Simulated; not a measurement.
# 3-layer 1T-ZrS2 (AA) in a perpendicular field, part 3 of 3

What dipole does a perpendicular field induce in the 3-layer 1T-ZrS2 (AA), and does the gap follow? A positive field points along +c.

Plane-wave DFT, PBE-D3(BJ), built-in PAW.

So far, gap along the path (eV): step 3 (single point, field 0, start network) 0.973; step 7 (field -0.1 V/Å) 0.879; step 8 (field 0.2 V/Å) 0.719; step 9 (field -0.2 V/Å) 0.719; step 10 (field 0.3 V/Å) 0.548.

**11. Single point, field -0.3 V/Å**

Contents of input.yaml:

```yaml
crystal:
  lattice:
    - [3.6393125008, 0.0, 0.0]
    - [-1.8196562504, 3.151737078, 0.0]
    - [0.0, 0.0, 32.3834526871]
  atoms:
    - { symbol: S, position: [0.6666666667, 0.3333333333, 0.2779197168] }
    - { symbol: Zr, position: [0.0, 0.0, 0.3230807365] }
    - { symbol: S, position: [0.3333333333, 0.6666666667, 0.3681475581] }
    - { symbol: S, position: [0.6666666667, 0.3333333333, 0.4549555507] }
    - { symbol: Zr, position: [0.0, 0.0, 0.5] }
    - { symbol: S, position: [0.3333333333, 0.6666666667, 0.5450444493] }
    - { symbol: S, position: [0.6666666667, 0.3333333333, 0.6318524419] }
    - { symbol: Zr, position: [0.0, 0.0, 0.6769192635] }
    - { symbol: S, position: [0.3333333333, 0.6666666667, 0.7220802832] }
kpoints:
  mp_grid: { grid: [18, 18, 1] }
  band_path:
    path: [[0, 0, 0], [0.5, 0, 0], [0.33333333, 0.33333333, 0], [0, 0, 0]]
    npoints: 16
hamiltonian:
  xc: pbe
  dispersion: d3bj
scf:
  occupations: { method: fermi_dirac, width: 0.02585 }
  convergence: { dr2_threshold: 1.0e-10 }
efield:
  axis: 3
  dipole_correction: true
  ramp_position: 0.9592
  ramp_width: 0.0816
  amplitude: -0.3
output:
  write_potential: true
  write_density: true
  volumetric_format: npy
```

Launch:

```
dft run input.yaml --threads 4 --pin off --max-ram 8192MiB --backend cpu --events-out ev --progress --plain --runs-dir out
```

Numbers of over 12 decimals in the logs are rounded to 6 here.

The program printed:

```text
[...]
Crystal: 9 atoms, lattice volume = 371.443 Å³
Basis set: ecut = 420 eV, 7153 PW (Γ)
Bands: 45, of which v1, the nominal top of the filled ones, is band 36 counted from 1 (35 counted from 0)
Symmetry: 6 space group operations
k-points: 37 of 324 (time reversal used)
[...]
k-point 0: bands = [... 32 lower, 0.8821, 0.9279, 1.1996, 1.1996, 2.3554, 2.3554, 2.6111, 2.6111, ... 5 higher]
  k-point 1: bands = [... 32 lower, 0.7837, 0.9171, 1.0124, 1.1011, 2.3993, 2.4757, 2.6552, 2.7308, ... 5 higher]
  k-point 2: bands = [... 32 lower, 0.4918, 0.5592, 0.8767, 1.0076, 2.4194, 2.6760, 2.7610, 2.9610, ... 5 higher]
  k-point 36: bands = [... 32 lower, -0.6793, -0.6596, -0.5839, -0.3057, 3.1250, 3.3806, 3.6717, 3.7857, ... 5 higher]
[key lines of the parts left out:]
SCF converged after 15 iterations
Free energy (F): -17980.738174 eV
Fermi energy:    1.461138 eV
Dipole field:    D = -0.133591 V/Å  (p = -0.274226 e·Å, saw-weighted, corrected)
```

Run time: 25 s. Hardware: 4 threads of Intel Xeon Platinum 8488C (Sapphire Rapids), shared host; peak memory 1.1 GiB; 96 s of CPU time.

The dipole is -0.274 e·Å, and the gap 0.548 eV.

**12. Single point, field 0.4 V/Å**

Edit input.yaml of step 11 so:

```diff
@@ -29,5 +29,5 @@
   dipole_correction: true
-  ramp_position: 0.9592
-  ramp_width: 0.0816
-  amplitude: -0.3
+  ramp_position: 0.9305
+  ramp_width: 0.139
+  amplitude: 0.4
 output:
```

The program printed:

```text
[...]
Crystal: 9 atoms, lattice volume = 371.443 Å³
Basis set: ecut = 420 eV, 7153 PW (Γ)
Bands: 45, of which v1, the nominal top of the filled ones, is band 36 counted from 1 (35 counted from 0)
Symmetry: 6 space group operations
k-points: 37 of 324 (time reversal used)
[...]
k-point 0: bands = [... 32 lower, 0.8789, 0.9594, 1.2850, 1.2850, 2.2660, 2.2660, 2.6094, 2.6094, ... 5 higher]
  k-point 1: bands = [... 32 lower, 0.7804, 0.9661, 1.0815, 1.1861, 2.3098, 2.3862, 2.6534, 2.7291, ... 5 higher]
  k-point 2: bands = [... 32 lower, 0.5440, 0.5557, 0.9612, 1.0491, 2.3299, 2.6714, 2.6741, 3.0129, ... 5 higher]
  k-point 36: bands = [... 32 lower, -0.6851, -0.5919, -0.4906, -0.2364, 3.0363, 3.3787, 3.7046, 3.7280, ... 5 higher]
[key lines of the parts left out:]
SCF converged after 15 iterations
Free energy (F): -17980.770177 eV
Fermi energy:    1.460157 eV
Dipole field:    D = 0.178243 V/Å  (p = 0.365884 e·Å, saw-weighted, corrected)
```

It took 24 s on 4 threads; peak memory 1.1 GiB.

The dipole is 0.366 e·Å, and the gap 0.376 eV.

**13. Single point, field -0.4 V/Å**

Edit input.yaml of step 12 so:

```diff
@@ -31,3 +31,3 @@
   ramp_width: 0.139
-  amplitude: 0.4
+  amplitude: -0.4
 output:
```

The program printed:

```text
[...]
Crystal: 9 atoms, lattice volume = 371.443 Å³
Basis set: ecut = 420 eV, 7153 PW (Γ)
Bands: 45, of which v1, the nominal top of the filled ones, is band 36 counted from 1 (35 counted from 0)
Symmetry: 6 space group operations
k-points: 37 of 324 (time reversal used)
[...]
k-point 0: bands = [... 32 lower, 0.8789, 0.9594, 1.2850, 1.2850, 2.2660, 2.2660, 2.6094, 2.6094, ... 5 higher]
  k-point 1: bands = [... 32 lower, 0.7804, 0.9661, 1.0815, 1.1861, 2.3098, 2.3862, 2.6534, 2.7291, ... 5 higher]
  k-point 2: bands = [... 32 lower, 0.5440, 0.5557, 0.9612, 1.0491, 2.3299, 2.6714, 2.6741, 3.0129, ... 5 higher]
  k-point 36: bands = [... 32 lower, -0.6851, -0.5919, -0.4906, -0.2364, 3.0363, 3.3787, 3.7046, 3.7280, ... 5 higher]
[key lines of the parts left out:]
SCF converged after 15 iterations
Free energy (F): -17980.770177 eV
Fermi energy:    1.460157 eV
Dipole field:    D = -0.178243 V/Å  (p = -0.365885 e·Å, saw-weighted, corrected)
```

Run time: 28 s. Hardware: 4 threads; peak memory 1.1 GiB; 1.8 min of CPU time.

The dipole is -0.366 e·Å, and the gap 0.376 eV.

**14. Response, atoms held**

This step: plane-wave DFT, PBE-D3(BJ), built-in PAW; response to a field along the normal, atoms held.

The dipoles give the slope, and the difference of two potentials shows where the field is screened.

Numbers from this step:

```
equivalent conductor thickness p/(ε₀AE) : 14.41 Å
distance between the outer atoms        : 14.38 Å
```

Dipole of the cell against applied field:

| applied field (V/Å) | dipole of the cell (e·Å) |
| --- | --- |
| -0.400 | -0.366 |
| -0.300 | -0.274 |
| -0.200 | -0.183 |
| -0.100 | -0.0913 |
| -0.050 | -0.0457 |
| 0.000 | 0 |
| 0.050 | 0.0457 |
| 0.100 | 0.0913 |
| 0.200 | 0.183 |
| 0.300 | 0.274 |
| 0.400 | 0.366 |

Local field over the applied field, running mean. From the potentials at -0.05 and 0.05 V/Å; running mean over 2.8 Å. Table of local field over applied field by z:

| z (Å) | local field over applied field |
| --- | --- |
| 4.5 | 0.999 |
| 5.0 | 0.997 |
| 5.5 | 0.991 |
| 6.0 | 0.972 |
| 6.5 | 0.924 |
| 7.0 | 0.823 |
| 7.5 | 0.676 |
| 8.0 | 0.514 |
| 8.5 | 0.352 |
| 9.0 | 0.213 |
| 9.5 | 0.114 |
| 10.0 | 0.0666 |
| 10.5 | 0.0543 |
| 11.0 | 0.0648 |
| 11.5 | 0.106 |
| 12.0 | 0.170 |
| 12.5 | 0.232 |
| 13.0 | 0.264 |
| 13.5 | 0.268 |
| 14.0 | 0.246 |
| 14.5 | 0.190 |
| 15.0 | 0.122 |
| 15.5 | 0.0699 |
| 16.0 | 0.0490 |
| 16.5 | 0.0514 |
| 17.0 | 0.0792 |
| 17.5 | 0.137 |
| 18.0 | 0.205 |
| 18.5 | 0.254 |
| 19.0 | 0.269 |
| 19.5 | 0.260 |
| 20.0 | 0.219 |
| 20.5 | 0.154 |
| 21.0 | 0.0935 |
| 21.5 | 0.0599 |
| 22.0 | 0.0552 |
| 22.5 | 0.0736 |
| 23.0 | 0.133 |
| 23.5 | 0.243 |
| 24.0 | 0.389 |
| 24.5 | 0.552 |
| 25.0 | 0.713 |
| 25.5 | 0.852 |
| 26.0 | 0.939 |
| 26.5 | 0.979 |
| 27.0 | 0.993 |
| 27.5 | 0.998 |
| 28.0 | 0.999 |

Electrons, planar mean, per unit field. Induced electron density against z:

| z (Å) | induced electron density (e/Å³ per V/Å) |
| --- | --- |
| 4.5 | 2.5e-6 |
| 5.0 | 8.6e-6 |
| 5.5 | 2.9e-5 |
| 6.0 | 9.6e-5 |
| 6.5 | 3.0e-4 |
| 7.0 | 8.4e-4 |
| 7.5 | 0.00210 |
| 8.0 | 0.00367 |
| 8.5 | 0.00271 |
| 9.0 | 6.2e-4 |
| 9.5 | 3.7e-4 |
| 10.0 | -5.6e-4 |
| 10.5 | 1.1e-4 |
| 11.0 | 4.9e-4 |
| 11.5 | -3.4e-4 |
| 12.0 | -6.7e-4 |
| 12.5 | -0.00229 |
| 13.0 | -0.00162 |
| 13.5 | 9.0e-4 |
| 14.0 | 0.00243 |
| 14.5 | 0.00109 |
| 15.0 | 4.8e-4 |
| 15.5 | -2.7e-4 |
| 16.0 | -2.3e-4 |
| 16.5 | 3.8e-4 |
| 17.0 | 3.4e-5 |
| 17.5 | -5.0e-4 |
| 18.0 | -0.00152 |
| 18.5 | -0.00231 |
| 19.0 | -3.0e-4 |
| 19.5 | 0.00205 |
| 20.0 | 0.00196 |
| 20.5 | 5.3e-4 |
| 21.0 | 1.5e-4 |
| 21.5 | -5.0e-4 |
| 22.0 | 5.4e-5 |
| 22.5 | 4.9e-4 |
| 23.0 | -5.3e-4 |
| 23.5 | -8.1e-4 |
| 24.0 | -0.00326 |
| 24.5 | -0.00341 |
| 25.0 | -0.00173 |
| 25.5 | -6.6e-4 |
| 26.0 | -2.3e-4 |
| 26.5 | -7.3e-5 |
| 27.0 | -2.2e-5 |
| 27.5 | -6.4e-6 |
| 28.0 | -1.9e-6 |

The smaller of the gaps on the path and on the k-mesh, counted as 0 under 0.03 eV. The gap by applied field:

| applied field (V/Å) | gap (eV) |
| --- | --- |
| -0.400 | 0.376 |
| -0.300 | 0.548 |
| -0.200 | 0.719 |
| -0.100 | 0.879 |
| -0.050 | 0.943 |
| 0.000 | 0.973 |
| 0.050 | 0.943 |
| 0.100 | 0.879 |
| 0.200 | 0.719 |
| 0.300 | 0.548 |
| 0.400 | 0.376 |

By hand: between -0.05 and 0.05 V/Å the dipole changes by 0.09134 e·Å, a slope of 0.9134 e·Å²/V. A perfect conductor of thickness t has p = ε₀AEt, so t = 180.95 × 0.9134 / 11.470 = 14.41 Å (e/ε₀ = 180.95 V·Å, A in Å²).

The induced dipole is that of a conductor 14.41 Å thick.

**15. Summary of results**

- gap without field: 0.973 eV
- ionisation energy, upper face: 6.37 eV
- electron affinity, upper face: 5.40 eV
- equivalent conductor thickness, atoms held: 14.4 Å

What this shows: The induced dipole equals that of a perfect conductor 14.41 Å thick, while the outer atoms lie 14.38 Å apart; an out-of-plane ε follows only once a thickness t is chosen, by 1 − 1/ε = 14.41 Å / t. The gap goes from 0.97 eV to 0.38 eV at -0.4 V/Å. With the field reversed the gap is 0.38 eV at 0.4 V/Å. Semilocal functionals give gaps that are too small, and excitons are not included. Spin-orbit coupling is left out.

[Logs are printed without paths, hosts, clocks, repeated set-up lines and the standing remarks that a program may print on its own settings, such as how far it seeks lower states.]

[Hosts, paths, dates, database ids (printed as entryN), source tags and the programs' standing remarks are cut or masked in the printed files.]

[Maps of the electrostatic potential energy from the program leave out the sawtooth potential of an applied field or a dipole correction, so their vacuum need not be flat; planar profiles and work functions include it.]
